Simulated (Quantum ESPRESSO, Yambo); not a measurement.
Two runs on AlN (honeycomb monolayer).

The cell holds 2 atoms: 1 Al and 1 N. Its edges and angles: a = 3.127 Å, b = 3.127 Å, c = 14.000 Å, α = 90.0°, β = 90.0°, γ = 120.0°. Vacuum lies along c.

```xyz
2
Lattice="3.1272 0.0000 0.0000 -1.5636 2.7082 0.0000 0.0000 0.0000 14.0000" Properties=species:S:1:pos:R:3
Al    0.0000    1.8055    7.0000
N     1.5636    0.9027    7.0000
```

The structure was relaxed with PBE. The runs that relaxed it are not among those shown.

The first (Yambo, G0W0 on PBE, norm-conserving files, 12×12×1 mesh, 77 bands, screening to 129.3 eV, Godby-Needs plasmon pole) moved the gap on the mesh from 2.91 eV to 5.08 eV.

Question: What gap does the second give (Yambo, G0W0 on PBE, norm-conserving files, 12×12×1 mesh, 161 bands, screening to 163.3 eV, Godby-Needs plasmon pole)?

5.22 eV, that is +0.14 eV from the first. More bands and a higher cutoff deepen the correlation part, unequally for the two edges.

In the G0W0 run levels were corrected at 2 k points alone, so a gap called «on the mesh» is the least over those, and an edge elsewhere would be missed.

Measured cost of this study's runs, whether or not they are used above (PBE, AlN, 2 atoms, k-mesh 12×12×1, cutoff 72 Ry), all on 8 MPI ranks of Arm Neoverse V1, shared host:

| program | run | bands | wall time |
| --- | --- | --- | --- |
| Quantum ESPRESSO's pw.x | SCF | – | 6.5 s |
| Quantum ESPRESSO's pw.x | states at fixed density | 161 | 33 s |

Each time is that of one step. Some steps read the files of earlier runs, which need not all be listed here.

[Paths, hosts, dates, memory and timing lines, banners, echoed tables and standing remarks are left out of the program output.]

[Logs are printed without paths, hosts, clocks, repeated set-up lines and the standing remarks that a program may print on its own settings, such as how far it seeks lower states.]

[Runs of the session that timed out or met a known fault of the program may be left out.]

[Hosts, paths, dates, database ids (printed as entryN), source tags and the programs' standing remarks are cut or masked in the printed files.]

[This study's Quantum ESPRESSO runs used version 7.5.]
